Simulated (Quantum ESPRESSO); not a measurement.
# Al(100) under a row of overlayers, part 4 of 8

Wanted: work-function changes of Al(100) along a row of adsorbates.

Quantum ESPRESSO 7.5; plane-wave DFT, PBE, GBRV ultrasoft pseudopotentials.

So far. Step 4 (Projections on atomic orbitals, clean face): The atomic orbitals miss 1.5 % of the occupied states; for empty states the projections can miss much more. Step 5 (Relaxation with pw.x, O overlayer): The relaxation lowers the energy by 20 meV an atom. On the free atoms the largest force ends at 0.016 eV/Å.

## 6. Self-consistent run, O overlayer

Input file O.esm.in:

```
&control
  prefix = 'O.esm'
  outdir = './out'
  pseudo_dir = './pseudo'
  calculation = 'scf'
  tprnfor = .true.
/
&system
  ibrav = 0
  nat = 6
  ntyp = 2
  ecutwfc = 40
  ecutrho = 200
  occupations = 'smearing'
  smearing = 'mv'
  degauss = 0.02
  assume_isolated = 'esm'
  esm_bc = 'bc1'
/
&electrons
  conv_thr = 1e-07
  mixing_beta = 0.4
  electron_maxstep = 120
  mixing_mode = 'local-TF'
/
ATOMIC_SPECIES
  Al  26.9815  al_pbe_v1.uspp.F.UPF
  O   15.9990  o_pbe_v1.2.uspp.F.UPF
CELL_PARAMETERS angstrom
  2.86378246380552 0.00000000000000 0.00000000000000
  0.00000000000000 2.86378246380552 0.00000000000000
  0.00000000000000 0.00000000000000 27.10000000000000
ATOMIC_POSITIONS crystal
  Al  0.000000000000 0.000000000000 -0.165376854700
  Al  0.500000000000 0.500000000000 -0.090653607400
  Al  0.000000000000 0.000000000000 -0.015930360200
  Al  0.500000000000 0.500000000000 0.060037735700
  Al  0.000000000000 0.000000000000 0.143879825200
  O   0.500000000000 0.500000000000 0.165376854700
K_POINTS automatic
  8 8 1 0 0 0
```

Started as:

```console
$ OMP_NUM_THREADS=1 mpirun -n 4 pw.x -nk 4 -in O.esm.in > O.esm.out
```

Log:

```text
[banner, memory and clock lines left out]
Program PWSCF v.7.5 starts
[citation notice left out]

[...]
Message from routine setup:
[...]
bravais-lattice index     =            0
     lattice parameter (alat)  =       5.4118  a.u.
     unit-cell volume          =    1499.8435 (a.u.)^3
     number of atoms/cell      =            6
     number of atomic types    =            2
     number of electrons       =        21.00
     number of Kohn-Sham states=           15
     kinetic-energy cutoff     =      40.0000  Ry
     charge density cutoff     =     200.0000  Ry
     scf convergence threshold =      1.0E-07
     mixing beta               =       0.4000
     number of iterations used =            8  local-TF  mixing
     Exchange-correlation= SLA  PW   PBE  PBE
                           (   1   4   3   4   0   0   0)

     Effective Screening Medium Method
     Boundary Conditions: Vacuum-Slab-Vacuum
     total charge in unit cell        =   0.0000
     grid points for fit at edges     =        4

[...]
PseudoPot. # 1 for Al read from file:
     ./pseudo/al_pbe_v1.uspp.F.UPF
     Pseudo is Ultrasoft + core correction, Zval =  3.0
     Generated by new atomic code, or converted to UPF format
     Using radial grid of  893 points,  3 beta functions with:
                l(1) =   0
                l(2) =   1
                l(3) =   2
     Q(r) pseudized with  8 coefficients,  rinner =    0.900   0.900   0.900
                                                       0.900   0.900

     PseudoPot. # 2 for O  read from file:
     ./pseudo/o_pbe_v1.2.uspp.F.UPF
     Pseudo is Ultrasoft + core correction, Zval =  6.0
     Generated by new atomic code, or converted to UPF format
     Using radial grid of  737 points,  5 beta functions with:
                l(1) =   0
                l(2) =   0
                l(3) =   1
                l(4) =   1
                l(5) =   2
     Q(r) pseudized with  8 coefficients,  rinner =    0.900   0.900   0.900
                                                       0.900   0.900

     atomic species   valence    mass     pseudopotential
     Al                3.00    26.98150     Al( 1.00)
     O                 6.00    15.99900     O ( 1.00)

      8 Sym. Ops. (no inversion) found

[...]
number of k points=    15  Marzari-Vanderbilt smearing, width (Ry)=  0.0200
[...]
Dense  grid:    71623 G-vectors     FFT dimensions: (  25,  25, 240)

     Smooth grid:    51267 G-vectors     FFT dimensions: (  24,  24, 216)

     Initial potential from superposition of free atoms

     starting charge      20.9877, renormalised to      21.0000

     negative rho (up, down):  2.183E-04 0.000E+00
     Starting wfcs are   24 randomized atomic wfcs

     per-process dynamical memory:    52.4 Mb

     Self-consistent Calculation

     iteration #  1     ecut=    40.00 Ry     beta= 0.40
     Davidson diagonalization with overlap
     ethr =  1.00E-02,  avg # of iterations =  4.8

     negative rho (up, down):  1.638E-06 0.000E+00

     total energy              =     -65.70177943 Ry
     estimated scf accuracy    <       0.61358961 Ry

     iteration #  2     ecut=    40.00 Ry     beta= 0.40
[...]
total energy              =     -65.69603039 Ry
     estimated scf accuracy    <       0.25308275 Ry

     iteration #  3     ecut=    40.00 Ry     beta= 0.40
[...]
negative rho (up, down):  7.688E-06 0.000E+00

[...]
total energy              =     -65.95295152 Ry
     estimated scf accuracy    <       0.21674295 Ry

     iteration #  4     ecut=    40.00 Ry     beta= 0.40
[...]
total energy              =     -65.78939461 Ry
     estimated scf accuracy    <       0.92326050 Ry

     iteration #  5     ecut=    40.00 Ry     beta= 0.40
[...]
negative rho (up, down):  6.992E-06 0.000E+00

[...]
total energy              =     -65.86258437 Ry
     estimated scf accuracy    <       0.05822489 Ry

     iteration #  6     ecut=    40.00 Ry     beta= 0.40
[...]
negative rho (up, down):  3.003E-05 0.000E+00

[...]
total energy              =     -65.88086253 Ry
     estimated scf accuracy    <       0.03567051 Ry

[...]
iteration # 27     ecut=    40.00 Ry     beta= 0.40
[...]
negative rho (up, down):  2.732E-04 0.000E+00

[...]
total energy              =     -65.87950222 Ry
     estimated scf accuracy    <       0.00000333 Ry

     iteration # 28     ecut=    40.00 Ry     beta= 0.40
[...]
negative rho (up, down):  2.722E-04 0.000E+00

[...]
total energy              =     -65.87949916 Ry
     estimated scf accuracy    <       0.00000029 Ry

     iteration # 29     ecut=    40.00 Ry     beta= 0.40
[...]
negative rho (up, down):  2.840E-04 0.000E+00

[...]
total energy              =     -65.87949843 Ry
     estimated scf accuracy    <       0.00000018 Ry

     iteration # 30     ecut=    40.00 Ry     beta= 0.40
[...]
negative rho (up, down):  2.932E-04 0.000E+00

[...]
End of self-consistent calculation

          k = 0.0000 0.0000 0.0000 (  6479 PWs)   bands (ev):

   -24.6067 -14.6863 -13.6328 -12.1061 -10.3334  -8.7968  -8.7968  -8.1520
    -6.5554  -4.4265  -2.2727  -0.6870  -0.3784   0.2200   0.6530

          k = 0.0000 0.1250 0.0000 (  6455 PWs)   bands (ev):

   -24.5060 -14.4069 -13.3677 -11.8829 -10.1591  -9.5884  -8.7406  -7.9223
    -6.2219  -3.8808  -2.0119  -1.5150  -0.5504  -0.4191  -0.1136

[...]
the Fermi energy is    -4.0643 ev

!    total energy              =     -65.87949541 Ry
     estimated scf accuracy    <       0.00000006 Ry
     smearing contrib. (-TS)   =       0.00012559 Ry
     internal energy E=F+TS    =     -65.87962100 Ry

     The total energy is F=E-TS. E is the sum of the following terms:
     one-electron contribution =    1363.82846553 Ry
     hartree contribution      =    -679.70961002 Ry
     xc contribution           =     -28.56333446 Ry
     ewald contribution        =    -721.43514205 Ry

     convergence has been achieved in  30 iterations

     negative rho (up, down):  2.932E-04 0.000E+00

     Forces acting on atoms (cartesian axes, Ry/au):

     atom    1 type  1   force =     0.00000000    0.00000000   -0.00520401
     atom    2 type  1   force =     0.00000000    0.00000000    0.01356715
     atom    3 type  1   force =     0.00000000    0.00000000   -0.00813871
     atom    4 type  1   force =     0.00000000    0.00000000   -0.00002879
     atom    5 type  1   force =     0.00000000    0.00000000    0.00000357
     atom    6 type  2   force =     0.00000000    0.00000000   -0.00023417

     Total force =     0.016657     Total SCF correction =     0.000454

[...]
```

Elapsed: 44 s, on 4 MPI ranks of Arm Neoverse V1, shared host; peak memory 0.49 GiB.

Read from the output:

| Property | Result |
| --- | --- |
| free energy | -896.3362 eV |
| Fermi energy | -4.064 eV |
| vacuum line at the lower end of the cell, over the Fermi level | 4.282 eV |
| vacuum line at the upper end of the cell, over the Fermi level | 3.847 eV |

The potential energy, planar mean oscillates, so the rows of the table below give means over windows of 2.03 Å about each position, cut where the curve ends. Its maxima inside the range that stand out by 2 % of the span (Å: eV): -3.5: -2.07, -1.5: -1.83, 0.6: -1.73, 2.7: -0.640. Its minima: -4.5: -11.8, -2.5: -11.9, -0.5: -11.9, 1.6: -11.9, 4.3: -17.1.

Electrostatic potential energy of an electron; zero at the Fermi level. Potential energy, planar mean against z; means over each step:

```
 z (Å)  potential energy, planar mean (eV)
-12.54                                4.28
-10.51                                4.28
 -8.48                                4.28
 -6.45                                3.43
 -4.42                               -6.41
 -2.39                               -6.67
 -0.36                               -6.60
  1.67                               -6.48
  3.70                               -9.88
  5.73                                1.72
  7.76                                3.84
  9.79                                3.85
 11.82                                3.85
```

The covered face stands at 3.85 eV against 4.20 eV when clean.

Inside the slab this potential holds the local part of the pseudopotentials, which can be repulsive at the nuclei; only its value in the vacuum has a meaning of its own.

## 7. Projections on atomic orbitals, O overlayer

Input file O.pdos.in:

```
&projwfc
  prefix = 'O.esm'
  outdir = './out'
  filpdos = 'O.pdos'
  Emin = -12.064
  Emax = -0.064
  DeltaE = 0.1
  ngauss = 0
  degauss = 0.01
/
```

Started as:

```console
$ OMP_NUM_THREADS=1 mpirun -n 4 projwfc.x -in O.pdos.in > O.pdos.out
```

Log:

```text
[banner, memory and clock lines left out]
Program PROJWFC v.7.5 starts

          URL

     ./out/O.esm.save/

     IMPORTANT: XC functional enforced from input :
     Exchange-correlation= PBE
                           (   1   4   3   4   0   0   0)
     Any further DFT definition will be discarded
     Please, verify this is what you really want

     negative rho (up, down):  2.932E-04 0.000E+00

     Gaussian broadening (read from input): ngauss,degauss=   0    0.010000

     Calling projwave ....
     one sub-group per band group will be used

     linear algebra parallelized on   4 procs

  Problem Sizes
  natomwfc =           24
  nx       =           12
  nbnd     =           15
  nkstot   =           15
  npwx     =         1720
  nkb      =           58

     Atomic states used for projection
     (read from pseudopotential files):

     state #   1: atom   1 (Al ), wfc  1 (l=0 m= 1)
     state #   2: atom   1 (Al ), wfc  2 (l=1 m= 1)
     state #   3: atom   1 (Al ), wfc  2 (l=1 m= 2)
     state #   4: atom   1 (Al ), wfc  2 (l=1 m= 3)
     state #   5: atom   2 (Al ), wfc  1 (l=0 m= 1)
     state #   6: atom   2 (Al ), wfc  2 (l=1 m= 1)
     state #   7: atom   2 (Al ), wfc  2 (l=1 m= 2)
     state #   8: atom   2 (Al ), wfc  2 (l=1 m= 3)
     state #   9: atom   3 (Al ), wfc  1 (l=0 m= 1)
     state #  10: atom   3 (Al ), wfc  2 (l=1 m= 1)
     state #  11: atom   3 (Al ), wfc  2 (l=1 m= 2)
     state #  12: atom   3 (Al ), wfc  2 (l=1 m= 3)
     state #  13: atom   4 (Al ), wfc  1 (l=0 m= 1)
     state #  14: atom   4 (Al ), wfc  2 (l=1 m= 1)
     state #  15: atom   4 (Al ), wfc  2 (l=1 m= 2)
     state #  16: atom   4 (Al ), wfc  2 (l=1 m= 3)
     state #  17: atom   5 (Al ), wfc  1 (l=0 m= 1)
     state #  18: atom   5 (Al ), wfc  2 (l=1 m= 1)
     state #  19: atom   5 (Al ), wfc  2 (l=1 m= 2)
     state #  20: atom   5 (Al ), wfc  2 (l=1 m= 3)
     state #  21: atom   6 (O  ), wfc  1 (l=0 m= 1)
     state #  22: atom   6 (O  ), wfc  2 (l=1 m= 1)
     state #  23: atom   6 (O  ), wfc  2 (l=1 m= 2)
     state #  24: atom   6 (O  ), wfc  2 (l=1 m= 3)

[... projections of each state ...]
Lowdin Charges:

     Atom #   1: total charge =   2.9498, s =  1.1148,
     Atom #   1: total charge =   2.9498, p =  1.8350, pz=  0.5693, px=  0.6328, py=  0.6328,
     Atom #   2: total charge =   2.9663, s =  0.9238,
     Atom #   2: total charge =   2.9663, p =  2.0426, pz=  0.6755, px=  0.6835, py=  0.6835,
     Atom #   3: total charge =   2.9672, s =  0.9421,
     Atom #   3: total charge =   2.9672, p =  2.0251, pz=  0.6657, px=  0.6797, py=  0.6797,
     Atom #   4: total charge =   2.9693, s =  0.9665,
     Atom #   4: total charge =   2.9693, p =  2.0028, pz=  0.6506, px=  0.6761, py=  0.6761,
     Atom #   5: total charge =   2.1034, s =  0.7241,
     Atom #   5: total charge =   2.1034, p =  1.3792, pz=  0.4989, px=  0.4402, py=  0.4402,
     Atom #   6: total charge =   6.7676, s =  1.7402,
     Atom #   6: total charge =   6.7676, p =  5.0274, pz=  1.8067, px=  1.6104, py=  1.6104,
     Spilling Parameter:   0.0132

Note: The following floating-point exceptions are signalling: IEEE_DIVIDE_BY_ZERO IEEE_UNDERFLOW_FLAG
Note: The following floating-point exceptions are signalling: IEEE_DIVIDE_BY_ZERO IEEE_UNDERFLOW_FLAG
Note: The following floating-point exceptions are signalling: IEEE_DIVIDE_BY_ZERO IEEE_UNDERFLOW_FLAG
Note: The following floating-point exceptions are signalling: IEEE_DIVIDE_BY_ZERO IEEE_UNDERFLOW_FLAG
```

Elapsed: 0.89 s, on 4 MPI ranks; peak memory 0.1 GiB.

This step gave:

```
spilling of the projection : 0.0132
```

Projected DOS an atom over height of the atomic layer and energy from the Fermi level. Columns are the atomic layers from the bottom up.

Ten even steps from '0' (0.02 states/eV) to '9' (1.75 states/eV), each cell a mean:
```
211020
322210
211310
311110
233210
312210
211100
211200
212201
232300
101101
222201
111101
111107
111109
111108
122115
111103
000015
111101
000014
121113
```
Columns: height of the atomic layer (Å) from -4.48 to 4.48 (not evenly spaced); rows upwards: energy from the Fermi level (eV) from -8.00 to 1.40.

The atomic orbitals miss 1.3 % of the occupied states; for empty states the projections can miss much more.

(Part 4 of 8 ends here.)

[Logs are printed without paths, hosts, clocks, repeated set-up lines and the standing remarks that a program may print on its own settings, such as how far it seeks lower states.]

[Hosts, paths, dates, database ids (printed as entryN), source tags and the programs' standing remarks are cut or masked in the printed files.]

[Maps of the electrostatic potential energy from the unnamed code leave out the sawtooth potential of an applied field or a dipole correction, so their vacuum need not be flat; planar profiles and work functions include it.]
